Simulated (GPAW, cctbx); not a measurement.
# GaP under hydrostatic strain (HSE06): the 111 structure factor

Question: how do the X-ray and electron structure factors of 111 follow the lattice constant, and does the bonding part keep its size?

GaP (F-43m, 8 atoms in the cube) is run at 7 fixed lattice constants; settings at the smallest: HSE06, 500 eV, 5×5×5 k-points, Fermi–Dirac width 0.02 eV. All densities: GPAW, HSE06, all-electron density rebuilt from PAW with PBE cores, static atoms, no spin–orbit coupling; “free” means superposed spherical PBE atoms. The hybrid runs use crystal symmetry and one coarse mesh, with no separate check of either. F and V are absolute values.

| a (Å) | d (Å) | F free (e) | F crystal (e) | ΔF (e) | V free (V) | V crystal (V) | Δρ at the bond midpoint (e/Å³) |
| --- | --- | --- | --- | --- | --- | --- | --- |
| 5.2896 | 3.0540 | 114.32 | 114.89 | +0.57 | 6.968 | 6.757 | +0.16 |
| 5.4439 | 3.1430 | 115.17 | 115.66 | +0.49 | 6.525 | 6.342 | +0.15 |
| 5.5100 | 3.1812 | 115.52 | 115.98 | +0.46 | 6.347 | 6.175 | +0.15 |
| 5.5816 | 3.2225 | 115.89 | 116.32 | +0.43 | 6.161 | 6.001 | +0.14 |
| 5.6533 | 3.2639 | 116.26 | 116.65 | +0.39 | 5.981 | 5.832 | +0.14 |
| 5.7304 | 3.3084 | 116.64 | 117.00 | +0.36 | 5.796 | 5.658 | +0.13 |

**Problem.** Fit |V(111)| of the crystal against a and predict it at a = 5.3722 Å.

Take x = a − 5.5. Least squares by hand for |V| = A + B·x, n = 6: Σx = 0.20880, Σy = 36.7650, Σx² = 0.130759, Σxy = 0.9716. B = (nΣxy − ΣxΣy)/(nΣx² − (Σx)²) = -2.4925, A = (Σy − BΣx)/n = 6.2142. Residuals: +0.018, -0.012, -0.014, -0.010, 0.000, +0.018 V.

At x = -0.1278 the line gives 6.533 V.

A parabola through the same points has an x² coefficient of +0.6669 (r.m.s. residual 0.001, against 0.014 for the line) and gives 6.531 V.

The withheld run gives 6.530 V: the line misses by +0.003 and the parabola by +0.001 V, on a range of 1.099 V across the series. The line's close hit is chance: its residuals are curved and cross zero near this point. Its full row: a (Å) 5.3722, d (Å) 3.1016, F free (e) 114.78, F crystal (e) 115.31, ΔF (e) +0.53, V free (V) 6.726, V crystal (V) 6.530, Δρ at the bond midpoint (e/Å³) +0.16.

|V| falls by 0.137 V, or 2.2 %, for each per cent of expansion. The bonding part ΔF goes from +0.57 e at the smallest cell to +0.36 e at the largest, so it shrinks as the cell expands. In V it is worth -3.0 to -2.4 %.

Wall times in the study that this comes from, which may hold more runs than are used here (GaP), on shared hosts:

| program | run | level | atoms | k-mesh | cutoff | hardware | runs | wall time |
| --- | --- | --- | --- | --- | --- | --- | --- | --- |
| GPAW | SCF and density | HSE06 | 2 | 5×5×5 | 500 eV | 4 MPI ranks of Arm Neoverse N1 | 4 | 4.9 to 11 min each |
| cctbx | structure factors | – | – | – | – | 1 thread of Arm Neoverse N1 | 4 | 0.44 to 0.95 s each |
| GPAW | SCF and density | HSE06 | 2 | 5×5×5 | 500 eV | 4 MPI ranks of AMD EPYC 7B13 (Zen 3) | 2 | 4.4 to 4.7 min each |
| cctbx | structure factors | – | – | – | – | 1 thread of AMD EPYC 7B13 (Zen 3) | 2 | 0.26 to 0.31 s each |
| GPAW | SCF and density | HSE06 | 2 | 5×5×5 | 500 eV | 4 MPI ranks of Intel Xeon at 2.70GHz | 1 | 8.3 min |
| cctbx | structure factors | – | – | – | – | 1 thread of Intel Xeon at 2.70GHz | 1 | 0.42 s |

Each time is that of one step. Some steps read the files of earlier runs, which need not all be listed here.
